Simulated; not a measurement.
# CN on Fe(100): change of the work function, part 3 of 5

How does CN on the hollow site change the work function of Fe(100) as the layer fills?

Plane-wave DFT, PBEsol, built-in PAW (the session's first sound run).

So far, work function, upper face (eV): step 2 (the clean slab) 3.99.

In doubt: Bader basins on short bonds can need a finer grid, which would bear on Bader charges.

## (3) The covered slab, k-mesh 5×5×1, coverage 0.25 ML (continued)

ELF in the ca plane at fractional y = 0.250, with atoms of Fe and C and N within 0.2 Å of it. It is the smooth field of the valence electrons, not physical close to the nuclei.

Ten even steps from '0' (0.00) to '9' (0.93), each cell a mean:
```
01122334322233333222332110000000000000000000
01123343222223432222233210000000000000000000
01233442246622323664234321000000000000000000
01234442268731214885224421000000000000000000
01233442246522323664234321000000000000000000
01123343222223332222233210000000000000000000
01122334322233333222332110000000000000000000
01122234433333333323332211234310000000000000
01123334321123432112245545677641000000000000
01223443234422422443267677799863100000000000
01234442258731313785276277379974100000000000
01234442258731313785276277379974100000000000
01223443234422422443267677799863100000000000
01123334321123432112245545677641000000000000
01122234433333333333332211233310000000000000
```
Columns run along c (16.0 Å, from fractional 0.27 to 0.91 of the cell), rows up along a (5.7 Å). Atoms in or near the plane, at fractional coordinates: Fe at (0.41, 0.25), Fe at (0.52, 0.25), Fe at (0.41, 0.75), Fe at (0.52, 0.75), C at (0.60, 0.25), N at (0.65, 0.25).

The relaxation took 5 steps and lowered the energy by 0.32 eV; the largest force on the free atoms ends at 0.0099 eV/Å.

By hand: a sheet of dipoles makes a step −p/(ε₀A) in the electron's potential. With e/ε₀ = 180.95 V·Å, p = -0.2638 e·Å and A = 32.95 Å², that is −180.95 × (-0.2638) / 32.95 = +1.449 eV, and the two vacuum levels of the run differ by +1.449 eV.

The covered face has 5.39 eV, +1.40 eV against the clean one; the bare back face has moved by +0.02 eV, a measure of how thin the slab is.

## (4) The covered slab, k-mesh 5×5×1, coverage 0.5 ML

System of this step: CN/Fe(100). The cell holds 24 atoms: 20 Fe, 2 C and 2 N. Cell: a = 5.740 Å, b = 5.740 Å, c = 25.147 Å, α = 90.0°, β = 90.0°, γ = 90.0°. Vacuum lies along c.

Another coverage, to see how the dipoles act on each other as their distance changes.

The input, input.yaml:

```yaml
crystal:
  lattice:
    - [5.74, 0.0, 0.0]
    - [0.0, 5.74, 0.0]
    - [0.0, 0.0, 25.1471920776]
  atoms:
    - { symbol: Fe, position: [0.0, 0.0, 0.3578928404], spin: 2.97 }
    - { symbol: Fe, position: [0.25, 0.25, 0.4149568655], spin: 2.3 }
    - { symbol: Fe, position: [0.0, 0.0, 0.4686941657], spin: 2.38 }
    - { symbol: Fe, position: [0.25, 0.25, 0.5241174619], spin: 2.18 }
    - { symbol: Fe, position: [0.0, 0.0, 0.5753004961], spin: 2.86 }
    - { symbol: Fe, position: [0.0, 0.5, 0.3578928404], spin: 2.97 }
    - { symbol: Fe, position: [0.25, 0.75, 0.4149568655], spin: 2.3 }
    - { symbol: Fe, position: [0.0, 0.5, 0.4686941657], spin: 2.38 }
    - { symbol: Fe, position: [0.25, 0.75, 0.5241174619], spin: 2.18 }
    - { symbol: Fe, position: [0.0, 0.5, 0.5753004961], spin: 2.86 }
    - { symbol: Fe, position: [0.5, 0.0, 0.3578928404], spin: 2.97 }
    - { symbol: Fe, position: [0.75, 0.25, 0.4149568655], spin: 2.3 }
    - { symbol: Fe, position: [0.5, 0.0, 0.4686941657], spin: 2.38 }
    - { symbol: Fe, position: [0.75, 0.25, 0.5241174619], spin: 2.18 }
    - { symbol: Fe, position: [0.5, 0.0, 0.5753004961], spin: 2.86 }
    - { symbol: Fe, position: [0.5, 0.5, 0.3578928404], spin: 2.97 }
    - { symbol: Fe, position: [0.75, 0.75, 0.4149568655], spin: 2.3 }
    - { symbol: Fe, position: [0.5, 0.5, 0.4686941657], spin: 2.38 }
    - { symbol: Fe, position: [0.75, 0.75, 0.5241174619], spin: 2.18 }
    - { symbol: Fe, position: [0.5, 0.5, 0.5753004961], spin: 2.86 }
    - { symbol: C, position: [0.25, 0.25, 0.5951834317] }
    - { symbol: C, position: [0.75, 0.75, 0.5951834317] }
    - { symbol: "N", position: [0.25, 0.25, 0.6421071596] }
    - { symbol: "N", position: [0.75, 0.75, 0.6421071596] }
magnetization:
  spin_polarized: true
kpoints:
  mp_grid: { grid: [5, 5, 1] }
hamiltonian:
  xc: pbesol
scf:
  occupations: { method: fermi_dirac, width: 0.1 }
  convergence: { dr2_threshold: 1.0e-08 }
efield:
  axis: 3
  dipole_correction: true
  ramp_position: 0.97
  ramp_width: 0.06
relax:
  f_tol: 0.02
  max_steps: 60
  constraints: [{ sites: [0, 1, 5, 6, 10, 11, 15, 16] }]
output:
  bader: true
  dos: { projected: true, e_range: [-8, 4] }
  write_potential: true
  write_density: true
  volumetric_format: npy
```

Started as:

```bash
$ dft run input.yaml --threads 4 --pin off --max-ram 12288MiB --backend cpu --events-out ev --progress --plain --runs-dir out
```

Numbers of over 12 decimals in the logs are rounded to 6 here.

Log:

```text
[...]
Crystal: 24 atoms, lattice volume = 828.540 Å³
Basis set: ecut = 420 eV, 16257 PW (Γ), exchange–correlation on 80×80×360 points (8 copies of the dense FFT grid, shifted against one another)
Bands: 234, of which v1, the nominal top of the filled ones, is band 169 counted from 1 (168 counted from 0)
Symmetry: 16 space group operations
k-points: 6 of 25
[...]
Starting moments: Σ|m| = 50.76 μB on 20 of 24 sites
[...]
SCF iter   1: F=—  HF=-90217.875088 eV  |F-HF|=—  |Δ(HF+E_count)|=         —  Δρ=4.77e-2 (↑2.83e-2 ↓4.77e-2)  dr2=6.55e1  dr2_m=2.47e0  M=49.180 μB ∫|m|=49.802 μB  β_m=1.00  ethr=3.10e-3  p=0.000 e·Å  D=1.01e-6 V/Å  ΔV_dip=-0.00 eV  dr2_dipole=5.92e0  V_vac-E_F(+/−)=7.58/7.58 eV  ⟨swp⟩=9.2  Hψ=15232  notcnv=0  defer=151
[...]
SCF iter  18: F=-90214.735562 eV  HF=-90214.735562 eV  |F-HF|=1.46e-9  |Δ(HF+E_count)|=   2.02e-8  Δρ=1.88e-7 (↑1.62e-7 ↓1.88e-7)  dr2=1.47e-9  dr2_m=5.62e-11  M=50.140 μB ∫|m|=52.172 μB  ethr=2.02e-12  p=-0.430 e·Å  D=-9.39e-2 V/Å  ΔV_dip=2.36 eV  dr2_dipole=4.16e-10  V_vac-E_F(+/−)=6.31/3.95 eV  ⟨swp⟩=17.0  Hψ=21204  notcnv=0
SCF 1 converged in 18 iterations: F = -90214.735562 eV  dr2 = 1.47e-9
[...]
relax step   1: F+E_penalty+E_count = -90214.73556200 eV  Δ(F+E_penalty+E_count) = +0.000e0 eV  max|allowed force component| = 4.490e0 eV/Å  Δτ_max = 0.0000 Å  (18 SCF iters, accepted)
[...]
SCF iter  12: F=-90215.101526 eV  HF=-90215.101526 eV  |F-HF|=1.39e-8  |Δ(HF+E_count)|=   1.25e-8  Δρ=1.79e-7 (↑1.68e-7 ↓1.79e-7)  dr2=1.64e-9  dr2_m=6.78e-11  M=50.251 μB ∫|m|=52.330 μB  ethr=1.00e-12  p=-0.443 e·Å  D=-9.68e-2 V/Å  ΔV_dip=2.43 eV  dr2_dipole=2.83e-10  V_vac-E_F(+/−)=6.38/3.95 eV  ⟨swp⟩=11.3  Hψ=18084  notcnv=0
SCF 2 converged in 12 iterations: F = -90215.101526 eV  dr2 = 1.64e-9
relax step   2: F+E_penalty+E_count = -90215.10152647 eV  Δ(F+E_penalty+E_count) = -3.660e-1 eV  max|allowed force component| = 1.394e0 eV/Å  Δτ_max = 0.0716 Å  (12 SCF iters, accepted)
SCF iter   1: F=—  HF=-90215.229337 eV  |F-HF|=—  |Δ(HF+E_count)|=         —  Δρ=2.88e-3 (↑2.88e-3 ↓2.77e-3)  dr2=9.46e-2  dr2_m=1.59e-2  M=50.362 μB ∫|m|=52.476 μB  β_m=1.00  ethr=4.54e-4  p=-0.443 e·Å  D=-9.68e-2 V/Å  ΔV_dip=2.43 eV  dr2_dipole=3.58e-5  V_vac-E_F(+/−)=6.38/3.95 eV  ⟨swp⟩=4.4  Hψ=5715  notcnv=0  defer=269
[...]
SCF iter  11: F=-90215.214801 eV  HF=-90215.214801 eV  |F-HF|=4.50e-9  |Δ(HF+E_count)|=   8.87e-8  Δρ=6.50e-7 (↑6.50e-7 ↓5.81e-7)  dr2=9.83e-9  dr2_m=4.18e-10  M=50.379 μB ∫|m|=52.505 μB  ethr=2.31e-12  p=-0.443 e·Å  D=-9.68e-2 V/Å  ΔV_dip=2.43 eV  dr2_dipole=1.70e-11  V_vac-E_F(+/−)=6.38/3.95 eV  ⟨swp⟩=12.2  Hψ=19957  notcnv=0
SCF 3 converged in 11 iterations: F = -90215.214801 eV  dr2 = 9.83e-9
[...]
relax step   3: F+E_penalty+E_count = -90215.21480097 eV  Δ(F+E_penalty+E_count) = -1.133e-1 eV  max|allowed force component| = 3.875e-1 eV/Å  Δτ_max = 0.0515 Å  (11 SCF iters, accepted)
[...]
relax step   4: F+E_penalty+E_count = -90215.22382721 eV  Δ(F+E_penalty+E_count) = -9.026e-3 eV  max|allowed force component| = 6.943e-2 eV/Å  Δτ_max = 0.0137 Å  (11 SCF iters, accepted)
[...]
relax step   5: F+E_penalty+E_count = -90215.22401053 eV  Δ(F+E_penalty+E_count) = -1.833e-4 eV  max|allowed force component| = 3.239e-2 eV/Å  Δτ_max = 0.0060 Å  (10 SCF iters, accepted)
SCF iter   1: F=—  HF=-90215.224510 eV  |F-HF|=—  |Δ(HF+E_count)|=         —  Δρ=1.09e-4 (↑1.01e-4 ↓1.09e-4)  dr2=1.07e-4  dr2_m=5.32e-5  M=50.417 μB ∫|m|=52.553 μB  β_m=1.00  ethr=4.25e-7  p=-0.443 e·Å  D=-9.67e-2 V/Å  ΔV_dip=2.43 eV  dr2_dipole=1.86e-6  V_vac-E_F(+/−)=6.37/3.94 eV  ⟨swp⟩=3.0  Hψ=5635  notcnv=0  defer=50
[...]
SCF iter   9: F=-90215.224084 eV  HF=-90215.224084 eV  |F-HF|=5.38e-10  |Δ(HF+E_count)|=  8.59e-10  Δρ=1.83e-7 (↑1.43e-7 ↓1.83e-7)  dr2=7.48e-10  dr2_m=1.24e-10  M=50.416 μB ∫|m|=52.551 μB  ethr=1.00e-12  p=-0.443 e·Å  D=-9.68e-2 V/Å  ΔV_dip=2.43 eV  dr2_dipole=1.45e-10  V_vac-E_F(+/−)=6.38/3.94 eV  ⟨swp⟩=8.8  Hψ=18302  notcnv=0
SCF 6 converged in 9 iterations: F = -90215.224084 eV  dr2 = 7.48e-10
relax step   6: F+E_penalty+E_count = -90215.22408421 eV  Δ(F+E_penalty+E_count) = -7.367e-5 eV  max|allowed force component| = 8.952e-4 eV/Å  Δτ_max = 0.0026 Å  (9 SCF iters, accepted)
[...]
SCF converged after 9 iterations
Magnetization: 50.4161 μB (194.2080 up, 143.7920 down)
Absolute magnetization: 52.5530 μB (∫|ρ↑−ρ↓|, with the PAW one-centre terms)
[...]
Per-site moments (μB) at R_I (Å): [(2.965175, 1.025266), (2.353625, 1.006513), (2.385416, 1.006513), (1.899373, 0.787313), (2.504373, 0.864884), (2.965175, 1.025266), (2.290880, 1.006513), (2.385416, 1.006513), (2.364491, 1.008656), (2.504373, 0.864884), (2.965175, 1.025266), (2.290880, 1.006513), (2.385416, 1.006513), (2.364491, 1.008656), (2.504373, 0.864884), (2.965175, 1.025266), (2.353625, 1.006513), (2.385416, 1.006513), (1.899373, 0.787313), (2.504373, 0.864884), (-0.028217, 0.507609), (-0.028217, 0.507609), (0.055123, 0.507609), (0.055123, 0.507609)]
Free energy (F): -90215.224084 eV
[...]
Internal energy: -90214.417001 eV  (E = F + TS)
E sigma→0 (E₀):  -90214.820543 eV
Entropy (-TS):   -0.807083 eV (-33.628 meV/atom)
Fermi energy:    1.950987 eV
Dipole field:    D = -0.096813 V/Å  (p = -0.443286 e·Å, saw-weighted, corrected)
Work function:   Φ+ = 6.3783 eV   Φ− = 3.9437 eV
[...]
--- Forces (eV/Å), atoms counted from 1 ---
  atom   1  Fe    -0.00000000     0.00000000     0.75487186
  atom   2  Fe     0.00000000    -0.00000000    -0.71371099
  atom   3  Fe    -0.00000000     0.00000000     0.00004011
  atom   4  Fe     0.00000000     0.00000000     0.00012144
  atom   5  Fe    -0.00000000     0.00000000    -0.00058340
  atom   6  Fe     0.00000000    -0.00000000     0.75487186
  atom   7  Fe     0.00000000    -0.00000000    -0.79542088
  atom   8  Fe    -0.00000000     0.00000000     0.00004011
  atom   9  Fe    -0.00000000     0.00000000    -0.00028941
  atom  10  Fe    -0.00000000    -0.00000000    -0.00058340
  atom  11  Fe     0.00000000    -0.00000000     0.75487186
  atom  12  Fe     0.00000000     0.00000000    -0.79542088
  atom  13  Fe    -0.00000000     0.00000000     0.00004011
  atom  14  Fe    -0.00000000    -0.00000000    -0.00028941
  atom  15  Fe    -0.00000000    -0.00000000    -0.00058340
  atom  16  Fe    -0.00000000     0.00000000     0.75487186
  atom  17  Fe     0.00000000    -0.00000000    -0.71371099
  atom  18  Fe    -0.00000000    -0.00000000     0.00004011
  atom  19  Fe     0.00000000     0.00000000     0.00012144
  atom  20  Fe    -0.00000000     0.00000000    -0.00058340
  atom  21  C      0.00000000     0.00000000    -0.00025959
  atom  22  C      0.00000000     0.00000000    -0.00025959
  atom  23  N      0.00000000     0.00000000     0.00089517
  atom  24  N      0.00000000     0.00000000     0.00089517
  max |Σ_I F_I| component: 1.43e-5 eV/Å
--- Band table (eV; the first three rows and the last of 12) ---
  k-point 0 ↑: bands = [... 165 lower, 0.6367, 0.7083, 0.7083, 0.7143, 0.7437, 0.7724, 0.8587, 0.8938, ... 61 higher]
  k-point 1 ↑: bands = [... 165 lower, 0.6645, 0.6971, 0.7194, 0.7197, 0.7470, 0.7509, 0.8212, 0.8493, ... 61 higher]
  k-point 2 ↑: bands = [... 165 lower, 0.6081, 0.6600, 0.6654, 0.6868, 0.7208, 0.7498, 0.7660, 0.8143, ... 61 higher]
  k-point 5 ↓: bands = [... 165 lower, 3.1702, 3.1772, 3.1794, 3.2240, 3.3310, 3.3376, 3.3652, 3.3968, ... 61 higher]
--- Relaxed structure (6 steps of the walk, 6 accepted, 0 SCFs on fresh bases) ---
  F+E_penalty+E_count = -90215.22408421 eV   max|allowed force component| = 8.952e-4 eV/Å
  atoms:
    - { symbol: Fe, position: [0.0, 0.0, 0.357893] }
    - { symbol: Fe, position: [0.25, 0.25, 0.414957] }
    - { symbol: Fe, position: [0, 0, 0.468829] }
    - { symbol: Fe, position: [0.25, 0.25, 0.522899] }
    - { symbol: Fe, position: [0, 0, 0.577843] }
    - { symbol: Fe, position: [0.0, 0.5, 0.357893] }
    - { symbol: Fe, position: [0.25, 0.75, 0.414957] }
    - { symbol: Fe, position: [0, 0.5, 0.468829] }
    - { symbol: Fe, position: [0.25, 0.75, 0.523600] }
    - { symbol: Fe, position: [0, 0.5, 0.577843] }
    - { symbol: Fe, position: [0.5, 0.0, 0.357893] }
    - { symbol: Fe, position: [0.75, 0.25, 0.414957] }
    - { symbol: Fe, position: [0.5, 0, 0.468829] }
    - { symbol: Fe, position: [0.75, 0.25, 0.523600] }
    - { symbol: Fe, position: [0.5, 0, 0.577843] }
    - { symbol: Fe, position: [0.5, 0.5, 0.357893] }
    - { symbol: Fe, position: [0.75, 0.75, 0.414957] }
    - { symbol: Fe, position: [0.5, 0.5, 0.468829] }
    - { symbol: Fe, position: [0.75, 0.75, 0.522899] }
    - { symbol: Fe, position: [0.5, 0.5, 0.577843] }
    - { symbol: C, position: [0.25, 0.25, 0.598797] }
    - { symbol: C, position: [0.75, 0.75, 0.598797] }
    - { symbol: N, position: [0.25, 0.25, 0.647732] }
    - { symbol: N, position: [0.75, 0.75, 0.647732] }
--- Bader charges: 24 sites ---
  site symbol  charge [e]  shift [e]    m [muB]
     0     Fe      0.0606     0.0001     3.1199
     1     Fe     -0.0652     0.0000     2.3149
     2     Fe      0.0245     0.0001     2.3615
     3     Fe      0.1179     0.0003     1.9877
     4     Fe      0.4354     0.0017     2.6446
     5     Fe      0.0606     0.0001     3.1199
     6     Fe     -0.0718     0.0000     2.2522
     7     Fe      0.0245     0.0001     2.3615
     8     Fe     -0.0205     0.0002     2.3238
     9     Fe      0.4354     0.0017     2.6446
    10     Fe      0.0606     0.0001     3.1199
    11     Fe     -0.0718     0.0000     2.2522
    12     Fe      0.0245     0.0001     2.3615
    13     Fe     -0.0205     0.0002     2.3238
    14     Fe      0.4354     0.0017     2.6446
    15     Fe      0.0606     0.0001     3.1199
    16     Fe     -0.0652     0.0000     2.3149
    17     Fe      0.0245     0.0001     2.3615
    18     Fe      0.1179     0.0003     1.9877
    19     Fe      0.4354     0.0017     2.6446
    20      C      0.0076     0.0044    -0.0509
    21      C      0.0076     0.0044    -0.0509
    22      N     -1.0090     0.0078     0.1285
    23      N     -1.0090     0.0078     0.1285
  estimated error of the sums over rays = 4.9e-4 e
```

The job ended after 15 min (4 threads of Arm Neoverse V1, shared host; peak memory 5 GiB).

The steps of the relaxation:

| step | energy less that of the first step (eV) | largest force component (eV/Å) |
| --- | --- | --- |
| 1 | 0.0000 | 4.4901 |
| 2 | -0.3660 | 1.3941 |
| 3 | -0.4792 | 0.3875 |
| 4 | -0.4883 | 0.0694 |
| 5 | -0.4884 | 0.0324 |
| 6 | -0.4885 | 0.0009 |

The run keeps the 16 symmetry operations that it works with, so distortions that break them were not tested.

The atoms that moved most (Å):

```
atom     dx     dy     dz  length
 N24  0.000  0.000  0.141   0.141
 N23  0.000  0.000  0.141   0.141
 C22  0.000  0.000  0.091   0.091
 C21  0.000  0.000  0.091   0.091
 Fe5  0.000  0.000  0.064   0.064
Fe10  0.000  0.000  0.064   0.064
Fe15  0.000  0.000  0.064   0.064
Fe20  0.000  0.000  0.064   0.064
```

Final coordinates:

```xyz
24
Lattice="5.7400 0.0000 0.0000 0.0000 5.7400 0.0000 0.0000 0.0000 25.1472" Properties=species:S:1:pos:R:3
Fe    0.0000    0.0000    9.0000
Fe    1.4350    1.4350   10.4350
Fe    0.0000    0.0000   11.7897
Fe    1.4350    1.4350   13.1494
Fe    0.0000    0.0000   14.5311
Fe    0.0000    2.8700    9.0000
Fe    1.4350    4.3050   10.4350
Fe    0.0000    2.8700   11.7897
Fe    1.4350    4.3050   13.1671
Fe    0.0000    2.8700   14.5311
Fe    2.8700    0.0000    9.0000
Fe    4.3050    1.4350   10.4350
Fe    2.8700    0.0000   11.7897
Fe    4.3050    1.4350   13.1671
Fe    2.8700    0.0000   14.5311
Fe    2.8700    2.8700    9.0000
Fe    4.3050    4.3050   10.4350
Fe    2.8700    2.8700   11.7897
Fe    4.3050    4.3050   13.1494
Fe    2.8700    2.8700   14.5311
C     1.4350    1.4350   15.0581
C     4.3050    4.3050   15.0581
N     1.4350    1.4350   16.2886
N     4.3050    4.3050   16.2886
```

Numbers from this step:

| Quantity | Value |
| --- | --- |
| energy at zero smearing | -90214.8205 eV |
| total moment | 50.42 μB |
| work function, upper face | 6.378 eV |
| work function, lower face | 3.944 eV |
| dipole along the normal | -0.4433 e·Å |
| step between the vacuum levels | 2.435 eV |

The density of states has structure finer than the step of the table below, so its rows give means over 0.5 eV, whole bins alone (the curve runs from -8 to 1.98 eV). Peaks (eV: height): total -3.67: 59.0, -1.83: 67.0, -1.56: 64.9, -1.29: 73.0, -1.08: 79.1, 1.80: 61.4, 1.86: 57.2; up -3.82: 43.0, -3.67: 54.6, -3.34: 47.5, -2.53: 36.6, -1.29: 55.7, -1.20: 43.4, -1.08: 60.0; down -1.56: 49.4, 0.09: 50.9, 1.32: 45.1, 1.41: 49.8, 1.65: 48.2, 1.80: 57.9, 1.86: 51.6.

Density of states against energy, zero at the Fermi level; means over each step; values in states/eV a cell:

| energy (eV) | total | up | down |
| --- | --- | --- | --- |
| -7.5 | 1.47 | 1.13 | 0.345 |
| -7.0 | 6.77 | 3.95 | 2.81 |
| -6.5 | 5.36 | 3.00 | 2.36 |
| -6.0 | 7.27 | 3.47 | 3.80 |
| -5.5 | 4.32 | 2.18 | 2.15 |
| -5.0 | 8.30 | 6.54 | 1.76 |
| -4.5 | 18.1 | 13.1 | 4.98 |
| -4.0 | 20.0 | 16.3 | 3.70 |
| -3.5 | 31.4 | 26.3 | 5.04 |
| -3.0 | 28.3 | 21.6 | 6.70 |
| -2.5 | 34.1 | 21.3 | 12.7 |
| -2.0 | 35.2 | 20.1 | 15.1 |
| -1.5 | 42.7 | 23.5 | 19.2 |
| -1.0 | 51.6 | 33.0 | 18.5 |
| -0.5 | 28.3 | 16.3 | 12.0 |
| 0.0 | 26.3 | 7.45 | 18.8 |
| 0.5 | 17.6 | 2.80 | 14.8 |
| 1.0 | 25.7 | 4.10 | 21.6 |
| 1.5 | 34.4 | 3.48 | 30.9 |

Projected DOS per atom over height of the atomic layer and energy from the Fermi level. Layers: Fe4 Fe4 Fe4 Fe4 Fe4 C2 N2 from below.

Ten even steps from '_' (0.00 states/eV) to '@' (2.97 states/eV), each cell a mean:
```
==**##**==__..
**++==++++__..
==::::::==____
**..::..--__..
==::--::++__..
--++====--__..
++@@@@@@++____
**@@####**____
**==++++%%__..
##----==**__..
%%==++====____
++==**====__..
====--====__..
--::::::..__==
..::--::..__++
__......____..
______________
__________==::
__________--..
__________--..
__________..__
______________
```
Columns: height of the atomic layer (Å) from 9 to 16.3 (not evenly spaced); rows upwards: energy from the Fermi level (eV) from -7.96 to 1.95.

Projected DOS per atom, spin up over height of the atomic layer and energy from the Fermi level. Layers: Fe4 Fe4 Fe4 Fe4 Fe4 C2 N2 from below.

Ten even steps from '0' (0.00 states/eV) to '9' (2.17 states/eV), each cell a mean:
```
0000000
0000000
0000000
0000000
0222000
1444200
3989400
4856600
7332701
8221600
9333500
6464401
5435501
4332102
1232104
0111001
0000000
0000021
0000031
0000020
0000020
0000000
```
Columns: height of the atomic layer (Å) from 9 to 16.3 (not evenly spaced); rows upwards: energy from the Fermi level (eV) from -7.96 to 1.95.

Projected DOS per atom, spin down over height of the atomic layer and energy from the Fermi level. Layers: Fe4 Fe4 Fe4 Fe4 Fe4 C2 N2 from below.

Ten even steps from '_' (0.00 states/eV) to '@' (2.00 states/eV), each cell a mean:
```
++@@@@%%**____
%%##**####__..
++::::--++____
%%..::..++__..
**......**__..
--::::::::____
======----____
==++++==--____
..----====____
::--::--::__::
::::--::..____
__......______
__......______
____________--
____________--
______________
______________
__________++::
__________::..
__________--..
______________
______________
```
Columns: height of the atomic layer (Å) from 9 to 16.3 (not evenly spaced); rows upwards: energy from the Fermi level (eV) from -7.96 to 1.95.

Site moment by atom:

| atom | site moment (μB) |
| --- | --- |
| Fe1 | 2.97 |
| Fe2 | 2.35 |
| Fe3 | 2.39 |
| Fe4 | 1.90 |
| Fe5 | 2.50 |
| Fe6 | 2.97 |
| Fe7 | 2.29 |
| Fe8 | 2.39 |
| Fe9 | 2.36 |
| Fe10 | 2.50 |
| Fe11 | 2.97 |
| Fe12 | 2.29 |
| Fe13 | 2.39 |
| Fe14 | 2.36 |
| Fe15 | 2.50 |
| Fe16 | 2.97 |
| Fe17 | 2.35 |
| Fe18 | 2.39 |
| Fe19 | 1.90 |
| Fe20 | 2.50 |
| C21 | -0.03 |
| C22 | -0.03 |
| N23 | 0.06 |
| N24 | 0.06 |

The relaxation took 6 steps and lowered the energy by 0.49 eV; the largest force on the free atoms ends at 8.9e-4 eV/Å.

The covered face has 6.38 eV, +2.39 eV against the clean one; the bare back face has moved by +0.02 eV, a measure of how thin the slab is.

[end of part 3 of 5]

[Logs are printed without paths, hosts, clocks, repeated set-up lines and the standing remarks that a program may print on its own settings, such as how far it seeks lower states.]

[Hosts, paths, dates, database ids (printed as entryN), source tags and the programs' standing remarks are cut or masked in the printed files.]

[Maps of the electrostatic potential energy from the program leave out the sawtooth potential of an applied field or a dipole correction, so their vacuum need not be flat; planar profiles and work functions include it.]
